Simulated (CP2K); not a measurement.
# Near-edge X-ray absorption of vinyl chloride by TDDFT

Wanted: line positions and strengths at the C K edge of vinyl chloride.

Calculated with CP2K 2026.2; linear-response TDDFT with core-valence separation, all-electron GAPW.

This is a report of a sequence of runs, with most program output left out.

## Step 1: The structure

Bond lengths: C1–C2 1.333 Å, C2–Cl3 1.712 Å, C1–H4 1.085 Å, C1–H5 1.084 Å, C2–H6 1.083 Å. Angles: C1–C2–Cl3 122.8°, C1–C2–H6 124.4°, Cl3–C2–H6 112.9°, C2–C1–H4 121.6°, C2–C1–H5 120.6°, H4–C1–H5 117.8°.

## Step 2: Relaxing the start structure

The start structure is a rough guess, built from the bonding pattern.

Contents of run.inp:

```
&GLOBAL
  PROJECT mol
  RUN_TYPE GEO_OPT
  PRINT_LEVEL LOW
  PREFERRED_DIAG_LIBRARY SCALAPACK
&END GLOBAL
&MOTION
  &GEO_OPT
    OPTIMIZER BFGS
    MAX_ITER 60
    MAX_FORCE 6.0E-4
    MAX_DR 6.0E-3
    RMS_DR 3.0E-3
  &END GEO_OPT
&END MOTION
&FORCE_EVAL
  &DFT
    BASIS_SET_FILE_NAME BASIS_MOLOPT_UZH
    POTENTIAL_FILE_NAME POTENTIAL_UZH
    CHARGE 0
    &MGRID
      CUTOFF 320
      REL_CUTOFF 40
    &END MGRID
    &SCF
      EPS_SCF 1.0E-6
      MAX_SCF 60
    &END SCF
    &XC
      &XC_FUNCTIONAL PBE
      &END XC_FUNCTIONAL
    &END XC
  &END DFT
  &SUBSYS
    &CELL
      ABC 11 11 11
      PERIODIC XYZ
    &END CELL
    &TOPOLOGY
      &CENTER_COORDINATES
      &END CENTER_COORDINATES
    &END TOPOLOGY
    &COORD
      C    -0.729200   -0.127800   -0.037500
      C     0.544400    0.258900    0.031600
      Cl    1.848300   -0.849300    0.068800
      H    -1.003100   -1.177200   -0.073900
      H    -1.528900    0.604400   -0.059100
      H     0.868600    1.291000    0.070000
    &END COORD
    &KIND C
      BASIS_SET TZV2P-MOLOPT-PBE-GTH-q4
      POTENTIAL GTH-PBE-q4
    &END KIND
    &KIND Cl
      BASIS_SET TZV2P-MOLOPT-PBE-GTH-q7
      POTENTIAL GTH-PBE-q7
    &END KIND
    &KIND H
      BASIS_SET TZV2P-MOLOPT-PBE-GTH-q1
      POTENTIAL GTH-PBE-q1
    &END KIND
  &END SUBSYS
&END FORCE_EVAL
```

On the command line:

```sh
> OMP_NUM_THREADS=2 cp2k.psmp -i run.inp -o run.out
```

It took 51 s on 2 threads of Arm Neoverse V2, shared host; peak memory 0.72 GiB; 80 s of CPU time.

The optimisation converged. Bond lengths (Å): C1–C2 1.332, C2–Cl3 1.739, C–H 1.089.

## Step 3: C K edge, PBEh(45%), aug-pc-2

One atom of each bonding pattern is excited: C1 (bonded to C and 2 H) and C2 (bonded to C, Cl and H).

Contents of run.inp:

```
&GLOBAL
  PROJECT mol
  RUN_TYPE ENERGY
  PRINT_LEVEL LOW
  PREFERRED_DIAG_LIBRARY SCALAPACK
&END GLOBAL
&FORCE_EVAL
  &DFT
    BASIS_SET_FILE_NAME EMSL_BASIS_SETS
    POTENTIAL_FILE_NAME POTENTIAL
    AUTO_BASIS RI_XAS MEDIUM
    CHARGE 0
    &MGRID
      CUTOFF 300
      REL_CUTOFF 50
      NGRIDS 5
    &END MGRID
    &QS
      METHOD GAPW
    &END QS
    &POISSON
      PERIODIC NONE
      PSOLVER WAVELET
    &END POISSON
    &SCF
      SCF_GUESS ATOMIC
      EPS_SCF 1.0E-07
      MAX_SCF 60
    &END SCF
    &XC
      &XC_FUNCTIONAL
        &HYB_GGA_XC_PBEH
          _BETA 0.45
        &END HYB_GGA_XC_PBEH
      &END XC_FUNCTIONAL
      &HF
        FRACTION 0.45
        &MEMORY
          MAX_MEMORY 3000
        &END MEMORY
      &END HF
    &END XC
    &XAS_TDP
      &DONOR_STATES
        DEFINE_EXCITED BY_INDEX
        ATOM_LIST 1 2
        STATE_TYPES 1s 1s
        N_SEARCH 7
        LOCALIZE
      &END DONOR_STATES
      TAMM_DANCOFF T
      N_EXCITED 30
      GRID C 150 200
      &KERNEL
        RI_REGION 3
        &XC_FUNCTIONAL
          &HYB_GGA_XC_PBEH
            _BETA 0.45
          &END HYB_GGA_XC_PBEH
        &END XC_FUNCTIONAL
        &EXACT_EXCHANGE
          FRACTION 0.45
        &END EXACT_EXCHANGE
      &END KERNEL
    &END XAS_TDP
    &LOCALIZE
    &END LOCALIZE
  &END DFT
  &SUBSYS
    &CELL
      ABC 12 12 12
      PERIODIC NONE
    &END CELL
    &TOPOLOGY
      &CENTER_COORDINATES
      &END CENTER_COORDINATES
    &END TOPOLOGY
    &COORD
      C    -0.733595   -0.133533   -0.036968
      C     0.538411    0.254793    0.030194
      Cl    1.877964   -0.853920    0.069618
      H    -1.019391   -1.183201   -0.073726
      H    -1.520016    0.620210   -0.057582
      H     0.856627    1.295651    0.068464
    &END COORD
    &KIND C
      BASIS_SET aug-pc-2
      POTENTIAL ALL
    &END KIND
    &KIND Cl
      BASIS_SET aug-pc-2
      POTENTIAL ALL
    &END KIND
    &KIND H
      BASIS_SET aug-pc-2
      POTENTIAL ALL
    &END KIND
  &END SUBSYS
&END FORCE_EVAL
```

Elapsed: 75 s, on 2 threads; peak memory 2.5 GiB; 2.2 min of CPU time.

211 basis functions. The leading line of an atom is its first one with 35 % of the strongest within 2.5 eV of its lowest line over the strength cut. The first lines with a strength over 0.0015, states within 0.01 eV together:

```csv
atom,energy (eV),states,"strength, one atom"
C1 (bonded to C and 2 H),280.67,1,0.0528
,284.03,1,0.0077
,284.24,1,0.0170
,284.83,1,0.0017
,285.24,1,0.0025
,285.33,1,0.0049
,286.06,1,0.0039
"C2 (bonded to C, Cl and H)",281.99,1,0.0578
,283.86,1,0.0529
,285.46,1,0.0124
,286.43,1,0.0017
,287.46,1,0.0059
,287.70,1,0.0023
,289.27,1,0.0020
```

On this uncorrected scale the thresholds (GW2X ionisation energy less its shift, from the run below) lie at C1 286.1 and C2 287.6 eV; lines above them are discretised continuum.

Broadened with Gaussians of full width 0.5 eV, alike atoms added (oscillator strength per eV; rows of zeros left out):

```csv
E (eV),sum,C1,C2
280.00,0.001,0.001,0.000
280.25,0.014,0.014,0.000
280.50,0.072,0.072,0.000
280.75,0.092,0.092,0.000
281.00,0.030,0.030,0.000
281.25,0.003,0.002,0.000
281.50,0.008,0.000,0.008
281.75,0.057,0.000,0.057
282.00,0.108,0.000,0.108
282.25,0.052,0.000,0.052
282.50,0.006,0.000,0.006
283.25,0.002,0.000,0.002
283.50,0.024,0.001,0.024
283.75,0.095,0.008,0.086
284.00,0.111,0.031,0.080
284.25,0.059,0.040,0.019
284.50,0.019,0.017,0.001
284.75,0.005,0.005,0.000
285.00,0.010,0.008,0.002
285.25,0.028,0.014,0.014
285.50,0.032,0.009,0.023
285.75,0.014,0.005,0.010
286.00,0.012,0.011,0.001
286.25,0.018,0.016,0.002
286.50,0.019,0.016,0.003
286.75,0.011,0.008,0.003
287.00,0.010,0.006,0.004
287.25,0.016,0.007,0.008
287.50,0.021,0.006,0.015
287.75,0.016,0.004,0.012
288.00,0.016,0.009,0.007
288.25,0.021,0.018,0.003
288.50,0.014,0.012,0.002
288.75,0.013,0.010,0.003
289.00,0.026,0.021,0.004
289.25,0.022,0.017,0.005
289.50,0.016,0.010,0.006
289.75,0.036,0.019,0.017
290.00,0.048,0.024,0.023
290.25,0.028,0.015,0.013
290.50,0.014,0.008,0.007
```

## Step 4: GW2X correction, C K edge

Changed: GW2X switched on. The orbitals of the earlier run with this functional and basis are copied in, so most of the SCF is skipped.

run.inp, as its differences from that of step 3:

```diff
@@ -25,3 +25,3 @@
     &SCF
-      SCF_GUESS ATOMIC
+      SCF_GUESS RESTART
       EPS_SCF 1.0E-07
@@ -64,2 +64,4 @@
       &END KERNEL
+      &GW2X
+      &END GW2X
     &END XAS_TDP
```

Elapsed: 38 s, on 2 threads; peak memory 2.8 GiB.

The closing ENERGY line (-536.988 Ha) differs from the SCF total energy (-538.029 Ha); it is printed after the GW2X step and isn't used here.

Against PBEh(45%) in aug-pc-2, the leading lines move by +5.21 eV (C1, to 285.88) and +4.89 eV (C2, to 286.88).

```csv
atom,GW2X shift (eV),core ionisation energy (eV),leading line (eV),term value (eV)
C1,5.21,291.33,285.88,5.45
C2,4.89,292.50,286.88,5.62
```

## Step 5: Another functional, C K edge

Changed: functional from PBEh(45%) to PBE0.

run.inp, as its differences from that of step 3:

```diff
@@ -32,3 +32,2 @@
         &HYB_GGA_XC_PBEH
-          _BETA 0.45
         &END HYB_GGA_XC_PBEH
@@ -36,3 +35,3 @@
       &HF
-        FRACTION 0.45
+        FRACTION 0.25
         &MEMORY
@@ -57,3 +56,2 @@
           &HYB_GGA_XC_PBEH
-            _BETA 0.45
           &END HYB_GGA_XC_PBEH
@@ -61,3 +59,3 @@
         &EXACT_EXCHANGE
-          FRACTION 0.45
+          FRACTION 0.25
         &END EXACT_EXCHANGE
```

Run time: 74 s. Hardware: 2 threads; peak memory 2.5 GiB.

Against PBEh(45%) in aug-pc-2, the leading lines move by -5.43 eV (C1, to 275.24) and -5.37 eV (C2, to 276.62); the strength of C1's goes from 0.0528 to 0.0400. The next line of C1 over the strength cut lies 2.23 eV higher, against 3.36.

## Step 6: Another basis, C K edge

Changed: basis from aug-pc-2 to aug-pc-1.

run.inp, as its differences from that of step 3:

```diff
@@ -86,3 +86,3 @@
     &KIND C
-      BASIS_SET aug-pc-2
+      BASIS_SET aug-pc-1
       POTENTIAL ALL
@@ -90,3 +90,3 @@
     &KIND Cl
-      BASIS_SET aug-pc-2
+      BASIS_SET aug-pc-1
       POTENTIAL ALL
@@ -94,3 +94,3 @@
     &KIND H
-      BASIS_SET aug-pc-2
+      BASIS_SET aug-pc-1
       POTENTIAL ALL
```

It took 39 s on 2 threads; peak memory 1.2 GiB.

Against PBEh(45%) in aug-pc-2, the leading lines move by +0.03 eV (C1, to 280.70) and +0.01 eV (C2, to 282.00).

```csv
atom,energy (eV),states,"strength, one atom"
C1 (bonded to C and 2 H),280.70,1,0.0528
,284.07,1,0.0077
,284.29,1,0.0170
,284.89,1,0.0017
"C2 (bonded to C, Cl and H)",282.00,1,0.0579
,283.85,1,0.0543
,285.49,1,0.0119
,286.46,1,0.0016
```

## Step 7: The C K edge level by level

```csv
level,exact exchange (%),C1 (eV),C2 (eV)
PBE0,25,275.24,276.62
PBEh(45%),45,280.67,281.99
PBEh(45%) + GW2X,45,285.88,286.88
```

Leading lines.

## Step 8: Results

```yaml
c_1s_ionisation_energy_pbeh_45_gw2x: C1 291.33 and C2 292.50 eV
c_k_edge_leading_lines_pbeh_45_gw2x: C1 285.88 eV and C2 286.88 eV
```

At the C K edge the leading line of C1 moves from 275.2 eV (PBE0) to 280.7 eV (PBEh(45%)); with GW2X it lies at 285.9 eV (PBEh(45%)). At PBEh(45%) + GW2X the leading lines run from C1 (bonded to C and 2 H) to C2 (bonded to C, Cl and H) over 1.00 eV. Runs at the Cl K edge aren't shown: these contracted bases don't describe a second-row 1s level, and GW2X moved it by tens of eV. Lines are vertical, at one geometry, with no vibrational structure. GW2X ionisation energies and lines can be off by 1 to 2 eV either way, and a good line position may hide errors that cancel. These values hold no scalar relativity, about 0.1 eV for C 1s. Rydberg lines, and the discretised continuum above threshold, depend on the basis and the box.

[Logs are printed without paths, hosts, clocks, repeated set-up lines and the standing remarks that a program may print on its own settings, such as how far it seeks lower states.]

[Hosts, paths, dates, database ids (printed as entryN), source tags and the programs' standing remarks are cut or masked in the printed files.]
